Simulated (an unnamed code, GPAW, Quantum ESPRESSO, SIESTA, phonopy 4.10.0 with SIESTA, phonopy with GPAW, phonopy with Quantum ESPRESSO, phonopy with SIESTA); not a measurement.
# LiY (Pm-3m): bases and programs for finite displacements, part 3 of 3

How far do programs and bases agree on the phonons of LiY (Pm-3m)?

Quantum ESPRESSO 7.5; DFT LDA, scalar-relativistic, plane waves, JTH PAW pseudopotentials (first level; the others are named where they enter).

So far, highest frequency (cm⁻¹): step 5 (force constants by phonopy, Quantum ESPRESSO LDA (own cell)) 348; step 8 (from forces to phonons, GPAW LDA (own cell)) 348; step 11 (from forces to phonons, SIESTA LDA DZP) 351.

The structure was built from a prototype and need not be the compound's stable phase.

**14. From forces to phonons, SIESTA LDA TZP**

Level of this step: DFT LDA, numerical atomic orbitals (TZP), PseudoDojo norm-conserving pseudopotentials converted to PSML (phonopy 4.10.0 with SIESTA).

Input file phonons.py:

```python
import numpy as np
import phonopy

ph = phonopy.load('phonopy_disp.yaml', produce_fc=False, is_nac=False)
f = np.load('forces.npy')
ph.forces = f - f.mean(axis=1, keepdims=True)
ph.produce_force_constants()
ph.symmetrize_force_constants()
ph.run_mesh([2, 2, 2], is_gamma_center=True)
for q, w, x in zip(ph.mesh.qpoints, ph.mesh.weights, ph.mesh.frequencies):
    print('q', np.round(q, 4), 'weight', w, 'THz', np.round(x, 3))
ph.run_mesh([15, 15, 15], is_gamma_center=True)
ph.run_thermal_properties(temperatures=[100, 300], cutoff_frequency=0.05)
for t, F, S, C in zip(*ph.thermal_properties.thermal_properties):
    print(f'T {t:.0f} K  F {F:.3f} kJ/mol  S {S:.3f} J/K/mol  Cv {C:.3f} J/K/mol')
```

On the command line:

```console
> python phonons.py
```

The log of the run:

```text
q [0. 0. 0.] weight 1 THz [-0.     0.     0.    10.129 10.129 10.129]
q [-0.5  0.   0. ] weight 3 THz [2.568 2.568 2.636 8.473 9.818 9.818]
q [-0.5 -0.5  0. ] weight 3 THz [ 1.907  2.032  2.032  8.291  8.291 10.47 ]
q [-0.5 -0.5 -0.5] weight 1 THz [4.063 4.063 4.063 8.056 8.056 8.056]
T 100 K  F 5.872 kJ/mol  S 25.455 J/K/mol  Cv 28.363 J/K/mol
T 300 K  F -3.862 kJ/mol  S 67.433 J/K/mol  Cv 45.502 J/K/mol
```

Numbers from this step:

```yaml
mean_frequency: 193.3 cm⁻¹
debye_temperature_second_moment: 418 K
logarithmic_mean_frequency: 153.6 cm⁻¹
highest_optical_zone_centre_mode_no_lo_to_term: 337.9 cm⁻¹
lowest_optical_zone_centre_mode: 337.9 cm⁻¹
lowest_mode_on_the_q_mesh_acoustic_ones_at_the_zone_centre_apart: 63.62 cm⁻¹
zero_point_energy_per_atom: 35.94 meV
heat_capacity_at_300_k: 22.75 J/(mol atoms K)
vibrational_entropy_at_300_k: 33.73 J/(mol atoms K)
```

No LO-TO term; unit eigenvectors of the mass-weighted matrix. Modes at Γ, with each element's share of the kinetic energy:

```csv
mode,frequency (cm⁻¹),symmetry,Y %,Li %
1,0.0,T1u,93,7
2,0.0,T1u,93,7
3,0.0,T1u,93,7
4,337.9,T1u,7,93
5,337.9,T1u,7,93
6,337.9,T1u,7,93
```

Frequencies (cm⁻¹) at each irreducible wavevector; negative means imaginary. Frequencies by wavevector:

```csv
q (fractions),star,mode 1,mode 2,mode 3,mode 4,mode 5,mode 6
0 0 0,1,0,0,0,337.9,337.9,337.9
-0.5 0 0,3,85.67,85.67,87.92,282.6,327.5,327.5
-0.5 -0.5 0,3,63.62,67.79,67.79,276.6,276.6,349.2
-0.5 -0.5 -0.5,1,135.5,135.5,135.5,268.7,268.7,268.7
```

The highest mode goes from 348.4 cm⁻¹ in the first level to 349.2 cm⁻¹ in the same cell.

**15. The two compared: Quantum ESPRESSO LDA JTH PAW 50 (own cell) and SIESTA LDA TZP**

Modes are paired by rank here, not by symmetry.

The SIESTA run has an energy shift of 0.005 Ry.

Numbers from this step:

| Quantity | Value |
| --- | --- |
| root-mean-square difference | 2.17 cm⁻¹ |
| largest difference | 4.12 cm⁻¹ |
| root-mean-square difference on the path | 2 cm⁻¹ |
| largest difference on the path | 4.5 cm⁻¹ |

The 12 of 21 modes that differ most. Frequencies side by side:

```csv
q (reciprocal lattice),mode,Quantum ESPRESSO LDA JTH PAW 50 (own cell) (cm⁻¹),SIESTA LDA TZP (cm⁻¹)
0 0 0,4,335.9,337.9
0 0 0,5,335.9,337.9
0 0 0,6,335.9,337.9
-0.5 0 0,3,90.8,87.92
-0.5 0 0,5,325.7,327.5
-0.5 0 0,6,325.7,327.5
-0.5 -0.5 0,1,65.8,63.62
-0.5 -0.5 0,2,71.91,67.79
-0.5 -0.5 0,3,71.91,67.79
-0.5 -0.5 0,4,273.2,276.6
-0.5 -0.5 0,5,273.2,276.6
-0.5 -0.5 -0.5,4,267.2,268.7
```

Lines: Quantum ESPRESSO LDA JTH PAW 50 (own cell). Phonon branches along the path, in cm⁻¹:

```csv
point,branch 1,branch 2,branch 3,branch 4,branch 5,branch 6
Γ,0,0,0,336,336,336
halfway,58,59,59,311,331,331
X,85,85,91,281,326,326
halfway,76,80,84,277,300,337
M,66,72,72,273,273,348
halfway,48,69,89,301,310,334
Γ,0,0,0,336,336,336
halfway,77,77,95,302,307,307
R,136,136,136,267,267,267
halfway,88,99,100,274,304,307
X,85,85,91,281,326,326
R,136,136,136,267,267,267
halfway,107,108,108,271,271,310
M,66,72,72,273,273,348
```

The same for SIESTA LDA TZP:

```csv
point,branch 1,branch 2,branch 3,branch 4,branch 5,branch 6
Γ,0,0,0,338,338,338
X,86,86,88,283,328,328
M,64,68,68,276,276,349
Γ,0,0,0,338,338,338
R,136,136,136,269,269,269
X,86,86,88,283,328,328
R,136,136,136,269,269,269
M,64,68,68,276,276,349
```

The first set of phonon branches as a text plot (rows in cm⁻¹):

```
    342 |**         *********   ****                           **
    327 | **********         ****  ****                ***    *
    313 |   *     **         **       ***           ***      *
    298 |    *      *      **           **         **       *
    284 |     ****** **  ***              **     **   **** *
    269 |           ******                  **********    *******
    255 |
    240 |
    226 |
    211 |
    196 |
    182 |
    167 |
    153 |
    138 |                                    ***          *
    124 |                                  **   **         *
    109 |                                 **      **        **
     95 |      ****        **          ***         *******    *
     80 |     ********* ***  *        * *            *****     **
     65 |   **       **********      * *                       **
     51 |   *               * **    * *
     36 |  *                 ****    *
     22 | *                    *** **
      7 |*                       ***
         Γ      X      M          Γ            R         R      M
```

Differences on the mesh leave out the acoustic modes at Γ and count each listed wavevector once.

The largest difference on the solved modes is 4.1 cm⁻¹, 1.2 % of the first level's highest frequency, between 72 and 68 cm⁻¹ as paired by rank.

**16. The ladder**

Results are set side by side.

No LO-TO term in any row. Ladder, by row:

```csv
level,volume (Å³/atom),highest (cm⁻¹),mean of the real modes (cm⁻¹),"deepest imaginary point, path included (cm⁻¹; 0: none)",zero-point energy (eV/cell),supercell
Quantum ESPRESSO LDA JTH PAW 50 (own cell),23.85,348.4,193.1,0,0.0718,2x2x2
GPAW LDA 650 (own cell),23.93,348.3,193.2,0,0.07187,2x2x2
SIESTA LDA DZP,23.85,351.3,195.5,0,0.0727,2x2x2
SIESTA LDA TZP,23.85,349.2,193.3,0,0.07188,2x2x2
```

The highest mode spans 348.3 to 351.3 cm⁻¹ over the rows.

**17. What came out**

| Item | Value |
| --- | --- |
| space group after relaxation | Pm-3m |
| highest optical zone-centre mode (no LO-TO term) (first level) | 335.9 cm⁻¹ |
| lowest mode on the q mesh (acoustic ones at the zone centre apart) (first level) | 65.8 cm⁻¹ |
| zero-point energy per atom (first level) | 35.9 meV |
| heat capacity at 300 K (first level) | 22.8 J/(mol atoms K) |
| highest frequency, Quantum ESPRESSO LDA JTH PAW 50 (own cell) | 348.4 cm⁻¹ |
| highest frequency, GPAW LDA 650 (own cell) | 348.3 cm⁻¹ |
| highest frequency, SIESTA LDA DZP | 351.3 cm⁻¹ |
| highest frequency, SIESTA LDA TZP | 349.2 cm⁻¹ |

What this shows: In the first level's cell, SIESTA LDA TZP misses Quantum ESPRESSO LDA JTH PAW 50 by 0.62 %, and SIESTA LDA DZP, the farthest, misses it by 1.4 % of its highest frequency (root mean square). Each in its own relaxed cell, GPAW LDA 650 misses Quantum ESPRESSO LDA JTH PAW 50 by 0.12 % of its highest frequency (root mean square). With Quantum ESPRESSO LDA, LiY is stable on the wavevectors solved, and its spectrum reaches 348 cm⁻¹. Of the further levels GPAW LDA 650 (own cell) and SIESTA LDA TZP stand closest, 0.56 % apart by the same measure. Where modes are paired by rank, a crossing of modes can hide larger changes than these shares show. These are harmonic frequencies at zero temperature: anharmonic shifts and linewidths and thermal expansion are left out. In a metal the frequencies hang on the k mesh and the smearing, most of all near Kohn anomalies. The unnamed code's run uses PAW files made for PBE under another functional. The q mesh stands for a supercell only 7.3 Å across, so branches between the solved wavevectors are rough. The structure is a hypothetical one, built on a prototype. The electrons are smeared by 0.1 eV in the forces, which acts like an electron temperature; in a metal or semimetal, modes can move by several per cent with it and with the k mesh.

Wall times in the study that this comes from, which may hold more runs than are used here (LDA, LiY), on shared hosts:

| program | run | atoms | k-mesh | cutoff | basis | supercell | hardware | wall time |
| --- | --- | --- | --- | --- | --- | --- | --- | --- |
| unnamed code | SCF | 2 | 6×6×6 | 420 eV | – | – | 4 threads of Arm Neoverse V2 | 0.29 s |

[Host names and launcher messages were left out of these logs when they were recorded.]

[Logs are printed without paths, hosts, clocks, repeated set-up lines and the standing remarks that a program may print on its own settings, such as how far it seeks lower states.]

[Hosts, paths, dates, database ids (printed as entryN), source tags and the programs' standing remarks are cut or masked in the printed files.]
